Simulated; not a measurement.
# 2H-CrTe2 bilayer (AA) in a perpendicular field

Wanted: the out-of-plane response of the 2H-CrTe2 bilayer (AA). A positive field points along +c.

Main program and level: unnamed code; plane-wave DFT, r2SCAN-D4, built-in PAW.

### Step 1. Starting point

The cell holds 6 atoms: 4 Te and 2 Cr. Cell: a = 3.690 Å, b = 3.690 Å, c = 50.211 Å, α = 90.0°, β = 90.0°, γ = 120.0°. Regions: layer 1: 2H-CrTe2, 3 atoms (2 Te and 1 Cr); layer 2: 2H-CrTe2, 3 atoms (2 Te and 1 Cr). Vacuum lies along c.

### Step 2. Relaxing the slab

The starting cell is a guess, so the in-plane lattice and the atoms are relaxed first, with the slab cut off from its images along the normal.

File input.yaml:

```yaml
crystal:
  lattice:
    - [3.69, 0.0, 0.0]
    - [-1.845, 3.19563374, 0.0]
    - [0.0, 0.0, 50.2107539955]
  atoms:
    - { symbol: Te, position: [0.3333333333, 0.6666666667, 0.4042958606] }
    - { symbol: Cr, position: [0.0, 0.0, 0.4357171872] }
    - { symbol: Te, position: [0.3333333333, 0.6666666667, 0.4671385138] }
    - { symbol: Te, position: [0.3333333333, 0.6666666667, 0.5328614862] }
    - { symbol: Cr, position: [0.0, 0.0, 0.5642828128] }
    - { symbol: Te, position: [0.3333333333, 0.6666666667, 0.5957041394] }
  periodic: [true, true, false]
kpoints:
  mp_grid: { grid: [12, 12, 1] }
hamiltonian:
  xc: r2scan
  dispersion: d4
scf:
  occupations: { method: fermi_dirac, width: 0.05 }
  convergence: { dr2_threshold: 1.0e-09 }
relax:
  f_tol: 0.004
  max_steps: 90
  cell: {}
output:
  write_potential: true
  write_density: true
  volumetric_format: npy
```

Command:

```bash
> dft run input.yaml --threads 4 --pin off --max-ram 12288MiB --backend cpu --events-out ev --progress --plain --runs-dir out
```

Numbers of over 12 decimals in the logs are rounded to 6 here.

Log:

```text
Warning: relax.cell: scf.convergence.dr2_threshold = 1e-9 eV is looser than the 1.56013674862e-10 eV advised for a relaxation that steers and ends on the stress (1e-10 eV for each atom of the cell: 6, times the square of relax.cell.stress_2d_tol = 0.05 N/m over 19.6 Å (the atoms' height at the walk's start and 5 Å past either face), 2.550e-2 GPa, over a crystal's default 0.05). What an SCF threshold leaves in a stress goes as its square root, and in the free energy as the threshold itself, and one threshold admits the most on a small cell: [figures from the program's tests cut] Set scf.convergence.dr2_threshold to 1.56013674862e-10 eV or tighter. [rest of the remark cut]
Engine: dft, aarch64-unknown-linux-gnu
Pseudopotentials: kind: paw
Pseudopotential: Te, paw, valence charge 16, recommended cutoff 500 eV (meta_gga), Te.paw
Pseudopotential: Cr, paw, valence charge 14, recommended cutoff 500 eV (meta_gga), Cr.paw
Functional definition: r2SCAN
  parameter k0 = 0.174
  parameter k1 = 0.065
  parameter a1 = 4.9479
  exchange = r2scan_x(k0 = k0, k1 = k1, a1 = a1)
  correlation = r2scan_c
Crystal: 6 atoms, lattice volume = 592.080 Å³
Basis set: ecut = 500 eV, 15063 PW (Γ), exchange–correlation on 108×108×1500 points (64 copies of the dense FFT grid, shifted against one another)
Bands: 56, of which v1, the nominal top of the filled ones, is band 46 counted from 1 (45 counted from 0)
Symmetry: 12 space group operations
Space group: P-6m2 (ITA 187), of the structure as read, at distance tolerance 8.4e-5 Å
k-points: 19 of 144 (time reversal used)
Non-local potential: Te, projectors of the file, l = 0: 2, l = 1: 2, l = 2: 2, l = 3: 2
Non-local potential: Cr, projectors of the file, l = 0: 3, l = 1: 2, l = 2: 3, l = 3: 1
PAW form: soft (Blöchl's): semilocal exchange-correlation on the pseudo side does not see the compensation charge
PAW frozen core: Te, regenerated for the run's functional (the file was generated under x = pbe(κ = 0.804, μ = 0.219515), c = pbe(β = 0.066725))
PAW frozen core: Cr, regenerated for the run's functional (the file was generated under x = pbe(κ = 0.804, μ = 0.219515), c = pbe(β = 0.066725))
PAW one-centre angular grid: Te, 590 points (default); XC on 160 Gauss nodes
PAW one-centre angular grid: Cr, 590 points (default); XC on 160 Gauss nodes
Initial density: superposition of atomic densities (neutral atoms: chi_scale 0, normalization atom), corrected by the library's trained network
Initial wavefunctions: pseudopotential atomic-orbital guess
Functional: x = r2scan, c = r2scan; τ floored in thin density (d = 2e-4 eV/Å³)
SCF iter   1: F=—  HF=-34744.755635 eV  |F-HF|=—  |Δ(HF+E_count)|=         —  Δρ=9.33e-3  dr2=9.02e-1  dr2_τ=3.46e-2  ethr=1.77e-3  ⟨swp⟩=18.4  Hψ=6857  notcnv=0  defer=3
preconditioner: auto → LDOS  [metal: Δε(μ)=0.073 eV  Ē_g=6.862 eV  σ=0.050 eV  W_gap=0.32  n_scr=60 (ndim 8)  ℏωp=9.2 eV  f_vac=0.730  D(μ)=3.62/eV (n_scr^D=16)  β→1.0]
SCF iter   2: F=—  HF=-34745.517619 eV  |F-HF|=—  |Δ(HF+E_count)|=   7.62e-1  Δρ=3.16e-2  dr2=1.26e1  dr2_τ=1.75e-1  ethr=9.80e-4  ⟨swp⟩=5.4  Hψ=2771  notcnv=0  defer=24  recentre
SCF iter   3: F=—  HF=-34744.735352 eV  |F-HF|=—  |Δ(HF+E_count)|=   7.82e-1  Δρ=3.18e-3  dr2=1.09e-1  dr2_τ=1.34e-3  ethr=9.80e-4  ⟨swp⟩=5.2  Hψ=2519  notcnv=0  defer=26
SCF iter   4: F=—  HF=-34744.733783 eV  |F-HF|=—  |Δ(HF+E_count)|=   1.57e-3  Δρ=3.57e-4  dr2=3.18e-3  dr2_τ=4.38e-5  ethr=1.18e-4  ⟨swp⟩=3.2  Hψ=1821  notcnv=0  defer=26
SCF iter   5: F=—  HF=-34744.733593 eV  |F-HF|=—  |Δ(HF+E_count)|=   1.89e-4  Δρ=1.53e-4  dr2=3.97e-4  dr2_τ=6.23e-6  ethr=3.45e-6  ⟨swp⟩=3.1  Hψ=1681  notcnv=0  defer=26
SCF iter   6: F=—  HF=-34744.733583 eV  |F-HF|=—  |Δ(HF+E_count)|=   1.06e-5  Δρ=9.41e-5  dr2=7.48e-5  dr2_τ=1.15e-6  ethr=4.32e-7  ⟨swp⟩=3.4  Hψ=2064  notcnv=0  defer=26
SCF iter   7: F=—  HF=-34744.733584 eV  |F-HF|=—  |Δ(HF+E_count)|=   1.06e-6  Δρ=1.55e-5  dr2=1.34e-6  dr2_τ=8.55e-8  ethr=8.13e-8  ⟨swp⟩=3.1  Hψ=1747  notcnv=0  defer=26
SCF iter   8: F=—  HF=-34744.733556 eV  |F-HF|=—  |Δ(HF+E_count)|=   2.80e-5  Δρ=5.47e-6  dr2=2.16e-7  dr2_τ=4.15e-9  ethr=1.46e-9  ⟨swp⟩=3.6  Hψ=2424  notcnv=0  defer=26
SCF iter   9: F=—  HF=-34744.733556 eV  |F-HF|=—  |Δ(HF+E_count)|=   8.11e-8  Δρ=2.66e-6  dr2=7.16e-8  dr2_τ=1.23e-9  ethr=2.35e-10  ⟨swp⟩=3.7  Hψ=2383  notcnv=0  defer=26
SCF iter  10: F=—  HF=-34744.733556 eV  |F-HF|=—  |Δ(HF+E_count)|=   2.20e-9  Δρ=5.01e-7  dr2=1.01e-9  dr2_τ=4.49e-11  ethr=7.78e-11  ⟨swp⟩=2.8  Hψ=1676  notcnv=0  defer=26
SCF iter  11: F=-34744.733556 eV  HF=-34744.733556 eV  |F-HF|=7.28e-10  |Δ(HF+E_count)|=   4.10e-9  Δρ=1.77e-7  dr2=8.37e-11  dr2_τ=8.39e-12  ethr=1.09e-12  ⟨swp⟩=11.8  Hψ=7478  notcnv=0
SCF 1 converged in 11 iterations: F = -34744.733556 eV  dr2 = 8.37e-11
  greatest PAW one-centre occupation: 1.000 electrons in one spin orbital (limit 2), on the Cr atom at site 4 (counted from 0), in its partial waves of l = 0
relax step   1: F+E_penalty+E_count = -34744.73355580 eV  Δ(F+E_penalty+E_count) = +0.000e0 eV  max|allowed force component| = 5.471e-1 eV/Å  Δτ_max = 0.0000 Å  P = -6.373 N/m  Ω = 592.080 Å³  fix = [c, alpha, beta]  reactions: c -0.000 N/m  (11 SCF iters, accepted)
Crystal: 6 atoms, lattice volume = 562.902 Å³
Basis set: ecut = 500 eV, 14511 PW (Γ), exchange–correlation on 108×108×1500 points (64 copies of the dense FFT grid, shifted against one another)
Initial density: handed on by an earlier stage of this run
Initial wavefunctions: those handed on with the density
iter 1 solved again at ethr=4.68e-4 eV; its pass at ethr=3.10e-3 eV (dr2=4.31e-1 eV) is discarded
SCF iter   1: F=—  HF=-34744.310165 eV  |F-HF|=—  |Δ(HF+E_count)|=         —  Δρ=7.23e-3  dr2=4.30e-1  dr2_τ=1.39e0  ethr=4.68e-4  ⟨swp⟩=2.5  Hψ=6940  notcnv=0
preconditioner: auto → LDOS  [metal: Δε(μ)=0.044 eV  Ē_g=6.874 eV  σ=0.050 eV  W_gap=0.21  n_scr=38 (ndim 8)  ℏωp=9.4 eV  f_vac=0.720  D(μ)=3.29/eV (n_scr^D=16)  β→1.0]
SCF iter   2: F=—  HF=-34745.111833 eV  |F-HF|=—  |Δ(HF+E_count)|=   8.02e-1  Δρ=6.51e-3  dr2=8.03e-1  dr2_τ=8.79e-3  ethr=4.67e-4  ⟨swp⟩=5.0  Hψ=2725  notcnv=0
SCF iter   3: F=—  HF=-34745.043116 eV  |F-HF|=—  |Δ(HF+E_count)|=   6.87e-2  Δρ=1.93e-3  dr2=1.40e-1  dr2_τ=7.03e-4  ethr=4.67e-4  ⟨swp⟩=4.3  Hψ=2072  notcnv=0  defer=23
SCF iter   4: F=—  HF=-34745.036600 eV  |F-HF|=—  |Δ(HF+E_count)|=   6.52e-3  Δρ=2.52e-3  dr2=7.57e-2  dr2_τ=1.07e-3  ethr=1.52e-4  ⟨swp⟩=3.9  Hψ=1936  notcnv=0  defer=23
SCF iter   5: F=—  HF=-34745.032433 eV  |F-HF|=—  |Δ(HF+E_count)|=   4.17e-3  Δρ=4.90e-4  dr2=2.66e-3  dr2_τ=8.13e-5  ethr=8.23e-5  ⟨swp⟩=2.2  Hψ=1463  notcnv=0  defer=23
[...]
relax step   4: F+E_penalty+E_count = -34745.36185569 eV  Δ(F+E_penalty+E_count) = -6.024e-2 eV  max|allowed force component| = 6.047e-1 eV/Å  Δτ_max = 0.1950 Å  P = +2.870 N/m  Ω = 507.628 Å³  energy of the carried Pulay correction = +4.815e-3 eV  fix = [c, alpha, beta]  reactions: c +0.000 N/m  (16 SCF iters, accepted)
[...]
relax step   5: F+E_penalty+E_count = -34745.44109941 eV  Δ(F+E_penalty+E_count) = -7.924e-2 eV  max|allowed force component| = 1.151e-1 eV/Å  Δτ_max = 0.1948 Å  P = -1.131 N/m  Ω = 526.905 Å³  energy of the carried Pulay correction = +3.652e-3 eV  fix = [c, alpha, beta]  reactions: c -0.000 N/m  (13 SCF iters, accepted)
[...]
relax step   6: F+E_penalty+E_count = -34745.44451986 eV  Δ(F+E_penalty+E_count) = -3.420e-3 eV  max|allowed force component| = 6.401e-2 eV/Å  Δτ_max = 0.0275 Å  P = +0.337 N/m  Ω = 522.213 Å³  energy of the carried Pulay correction = +3.931e-3 eV  fix = [c, alpha, beta]  reactions: c +0.000 N/m  (12 SCF iters, accepted)
[...]
relax step   7: F+E_penalty+E_count = -34745.44517463 eV  Δ(F+E_penalty+E_count) = -6.548e-4 eV  max|allowed force component| = 1.719e-3 eV/Å  Δτ_max = 0.0170 Å  P = +0.029 N/m  Ω = 522.814 Å³  energy of the carried Pulay correction = +3.895e-3 eV  fix = [c, alpha, beta]  reactions: c +0.000 N/m  (11 SCF iters, accepted)
Initial wavefunctions: pseudopotential atomic-orbital guess (no wavefunctions were taken with the density)
iter 1 solved again at ethr=3.04e-6 eV; its pass at ethr=3.10e-3 eV (dr2=2.80e-3 eV) is discarded
SCF iter   1: F=—  HF=-34745.442463 eV  |F-HF|=—  |Δ(HF+E_count)|=         —  Δρ=5.83e-5  dr2=3.06e-6  dr2_τ=6.39e-6  ethr=3.04e-6  ⟨swp⟩=5.8  Hψ=10502  notcnv=0
eigensolver tolerance schedule: the retry pair's looser diagonalisation over-reported the residual by 913.97 of it (diagonalisation noise at 8.71 of the residual, at the tolerance the schedule requests for it); recorded, not acted on — ethr = c·dr2/N_el stays at c = 1.0e-1
preconditioner: auto → Resta (q_TF=auto, 2.042 Å⁻¹)  ε∞=2.9  [insulator: Δε(μ)=0.565 eV  Ē_g=7.002 eV  σ=0.050 eV  W_gap=0.99  n_scr=32 (ndim 8)  ℏωp=9.7 eV  f_vac=0.701  D(μ)=0.01/eV (n_scr^D=0)  ε∞_Penn≈2.9  vacuum switching on, ρ_ref=3.6e-3 e/Å³]
SCF iter   2: F=—  HF=-34745.442445 eV  |F-HF|=—  |Δ(HF+E_count)|=   1.79e-5  Δρ=3.48e-5  dr2=2.30e-6  dr2_τ=1.18e-6  ethr=3.32e-9  ⟨swp⟩=4.2  Hψ=2656  notcnv=0
SCF iter   3: F=—  HF=-34745.442453 eV  |F-HF|=—  |Δ(HF+E_count)|=   8.61e-6  Δρ=9.03e-5  dr2=6.58e-5  dr2_τ=1.14e-6  ethr=2.50e-9  ⟨swp⟩=3.2  Hψ=2298  notcnv=0  recentre
SCF iter   4: F=—  HF=-34745.442448 eV  |F-HF|=—  |Δ(HF+E_count)|=   5.02e-6  Δρ=4.22e-6  dr2=4.04e-8  dr2_τ=1.85e-8  ethr=2.50e-9  ⟨swp⟩=3.1  Hψ=2172  notcnv=0
SCF iter   5: F=—  HF=-34745.442448 eV  |F-HF|=—  |Δ(HF+E_count)|=   5.31e-8  Δρ=2.05e-6  dr2=3.66e-8  dr2_τ=1.92e-9  ethr=4.40e-11  ⟨swp⟩=4.0  Hψ=2656  notcnv=0
SCF iter   6: F=—  HF=-34745.442448 eV  |F-HF|=—  |Δ(HF+E_count)|=   4.58e-9  Δρ=7.48e-7  dr2=1.79e-8  dr2_τ=2.69e-10  ethr=3.98e-11  ⟨swp⟩=2.5  Hψ=1359  notcnv=0
SCF iter   7: F=-34745.442448 eV  HF=-34745.442448 eV  |F-HF|=9.46e-11  |Δ(HF+E_count)|=  5.38e-10  Δρ=3.48e-7  dr2=5.11e-10  dr2_τ=9.82e-11  ethr=1.09e-12  ⟨swp⟩=15.3  Hψ=8878  notcnv=0
SCF 8 converged in 7 iterations: F = -34745.442448 eV  dr2 = 5.11e-10
relax step   8: F+E_penalty+E_count = -34745.44244827 eV  Δ(F+E_penalty+E_count) = +2.726e-3 eV  max|allowed force component| = 1.436e-3 eV/Å  Δτ_max = 0.0000 Å  P = +0.007 N/m  Ω = 522.814 Å³  fix = [c, alpha, beta]  reactions: c +0.000 N/m  stress off target by 7.12e-3 N/m on what of the cell is left free  SCF on the basis re-selected at this cell (its energy is not comparable with the rows above)  (7 SCF iters)
basis re-selected at this cell: Δ(F+E_penalty+E_count) = +2.726e-3 eV, ΔP = -0.022 N/m vs the last step (what re-selecting the basis moved, of the pressure what is left beyond the Pulay correction that the steps carried, after the strain that the cell walked since its last selection, with what the two solves' SCF thresholds leave and, on support functions, any second-order correction that the steps lacked; it is no m [...]
WARN: The output density's exchange-correlation potential varies sharply where the density is thin. Do not read a vacuum level from v_tot or v_xc, or from such a field of the output density. On a cell that repeats whose density bears no net charge and no dipole along the vacuum's axis use v_es (v_loc + v_h of the components); under efield.dipole_correction with no amplitude use v_es + v_field, which holds any externa [...]
SCF converged after 7 iterations
Free energy (F): -34745.442448 eV
Harris-Foulkes:  -34745.442448 eV  (|F-HF|=9.46e-11)
Internal energy: -34745.442147 eV  (E = F + TS)
E sigma→0 (E₀):  -34745.442297 eV
Entropy (-TS):   -0.000302 eV (-0.050 meV/atom)
Fermi energy:    -4.665799 eV
--- Per-component energies (eV) ---
  E_band       = -2949.846532
  E_kinetic    = 1414.436423
  E_local      = -586456.490446  (includes V_loc(G=0)·N_el)
  E_nonlocal   = -1080.047196
  E_hartree    = 293016.399506
  E_xc         = -736.521396
  E_vxc        = -848.062814  (∫ρ·V_xc dr)
  E_paw        = -21154.007057  (= ΣΔE_a)
  E_vpaw       = -2065.167106  (= ΣTr[D̂ρ^β])
  E_aug_tail   = 0.000295  (compensation charges beyond the density's cutoff)
  E_vtau       = 52.691065  (kinetic-family band-sum trace: ∫τ·v_τ [+ j·A + Jᵃ·Aᵃ] dr)
  E_ewald      = 280251.098739
  E_disp       = -0.905782  (pairwise vdW)
  E_core_change = 0.594767  (= ΣΔE_core)
  E_smearing   = -0.000302  (= −TS)
  E_closure    = 0.000000  (closes the sum)
  Σ components = -34745.442448   (vs F -34745.442448, Δ=0.00e0)
--- Forces (eV/Å), atoms counted from 1 ---
  atom   1  Te     0.00000000    -0.00000000    -0.00009740
  atom   2  Cr    -0.00000000     0.00000000     0.00093115
  atom   3  Te     0.00000000    -0.00000000    -0.00143557
  atom   4  Te     0.00000000    -0.00000000     0.00143557
  atom   5  Cr    -0.00000000     0.00000000    -0.00093115
  atom   6  Te     0.00000000    -0.00000000     0.00009740
  max |Σ_I F_I| component: 6.85e-16 eV/Å
--- 2D stress c σ (N/m, compression-positive) ---
        0.007121      -0.000000      -0.000000
       -0.000000       0.007121       0.000000
       -0.000000       0.000000       0.000000
  P = ½ c Tr σ = 0.0071 N/m
--- Band table (eV; the first three rows and the last of 19) ---
  k-point 0: bands = [... 42 lower, -5.7068, -5.7068, -5.2852, -5.0742, -1.7291, -1.7291, -1.6820, -1.6820, ... 6 higher]
  k-point 1: bands = [... 42 lower, -5.7677, -5.6768, -5.2859, -5.0924, -2.3094, -2.2385, -2.2198, -2.1655, ... 6 higher]
  k-point 2: bands = [... 42 lower, -6.0514, -5.7585, -5.3349, -5.1961, -3.2792, -3.1702, -3.0338, -2.9206, ... 6 higher]
  k-point 18: bands = [... 42 lower, -6.4828, -6.2231, -4.9652, -4.9461, -4.3814, -4.3787, -3.6447, -3.5304, ... 6 higher]
  the weakly bound empty levels are not read free of the cell's end (no_gap_told)
--- Relaxed structure (7 steps of the walk, 7 accepted, 1 SCFs on fresh bases) ---
  F+E_penalty+E_count = -34745.44244827 eV   max|allowed force component| = 1.436e-3 eV/Å   (the final SCF, on the basis selected at the relaxed cell)
  cell:  # Å, volume = 522.8144 Å³
    - [3.467449, 0, 0]
    - [-1.733725, 3.002899, 0]
    - [0, 0, 50.2107539955]
  atoms:
    - { symbol: Te, position: [0.333333, 0.666667, 0.390283] }
    - { symbol: Cr, position: [-1.7178323185102064e-18, -3.2219224535906394e-17, 0.423900] }
    - { symbol: Te, position: [0.333333, 0.666667, 0.457533] }
    - { symbol: Te, position: [0.333333, 0.666667, 0.542467] }
    - { symbol: Cr, position: [1.7178323185102156e-18, -2.534789526186555e-17, 0.576100] }
    - { symbol: Te, position: [0.333333, 0.666667, 0.609717] }
```

Run time: 6.2 min. Hardware: 4 threads of Arm Neoverse V1, shared host; peak memory 2.2 GiB.

Relaxation path:

| step | energy less that of the first step (eV) | largest force component (eV/Å) | volume (Å³) |
| --- | --- | --- | --- |
| 1 | 0.0000 | 0.5471 | 592.08 |
| 2 | -0.2985 | 0.9893 | 562.90 |
| 3 | -0.5681 | 0.6328 | 543.58 |
| 4 | -0.6283 | 0.6047 | 507.63 |
| 5 | -0.7075 | 0.1151 | 526.91 |
| 6 | -0.7110 | 0.0640 | 522.21 |
| 7 | -0.7116 | 0.0017 | 522.81 |
| 8* | -0.7089 | 0.0014 | 522.81 |

Relaxation steps marked * repeat the geometry before them on a plane-wave basis chosen anew for their cell, so energy and pressure can jump there.

Forces are held to the 12 operations that the run works with; a distortion that breaks them can't arise in this run.

| cell as run | before | after | change |
| --- | --- | --- | --- |
| a (Å) | 3.690 | 3.467 | -6.0 % |
| b (Å) | 3.690 | 3.467 | -6.0 % |

The atoms that moved most (Å, along periodic axes as changes of fractional coordinates times the final cell, across vacuum about the mean position):

| atom | dx | dy | dz | length |
| --- | --- | --- | --- | --- |
| Te1 | 0.000 | 0.000 | -0.704 | 0.704 |
| Te6 | 0.000 | 0.000 | 0.704 | 0.704 |
| Cr5 | 0.000 | 0.000 | 0.593 | 0.593 |
| Cr2 | 0.000 | 0.000 | -0.593 | 0.593 |
| Te3 | 0.000 | 0.000 | -0.482 | 0.482 |
| Te4 | 0.000 | 0.000 | 0.482 | 0.482 |

The relaxed structure:

```cif
data_structure
_symmetry_space_group_name_H-M 'P 1'
_symmetry_Int_Tables_number 1
_cell_length_a 3.4674
_cell_length_b 3.4674
_cell_length_c 50.2108
_cell_angle_alpha 90.000
_cell_angle_beta 90.000
_cell_angle_gamma 120.000
_cell_volume 522.81
loop_
_atom_site_label
_atom_site_type_symbol
_atom_site_fract_x
_atom_site_fract_y
_atom_site_fract_z
_atom_site_occupancy
Te1 Te 0.33333 0.66667 0.39028 1
Cr2 Cr 0.00000 0.00000 0.42390 1
Te3 Te 0.33333 0.66667 0.45753 1
Te4 Te 0.33333 0.66667 0.54247 1
Cr5 Cr 0.00000 0.00000 0.57610 1
Te6 Te 0.33333 0.66667 0.60972 1
```

Numbers from this step:

| Quantity | Value |
| --- | --- |
| energy at zero smearing | -34745.4423 eV |

The lattice constant a goes from 3.690 to 3.467 Å.

(Part 1 of 3 ends here.)

[Logs are printed without paths, hosts, clocks, repeated set-up lines and the standing remarks that a program may print on its own settings, such as how far it seeks lower states.]

[Hosts, paths, dates, database ids (printed as entryN), source tags and the programs' standing remarks are cut or masked in the printed files.]

[Maps of the electrostatic potential energy from the program leave out the sawtooth potential of an applied field or a dipole correction, so their vacuum need not be flat; planar profiles and work functions include it.]
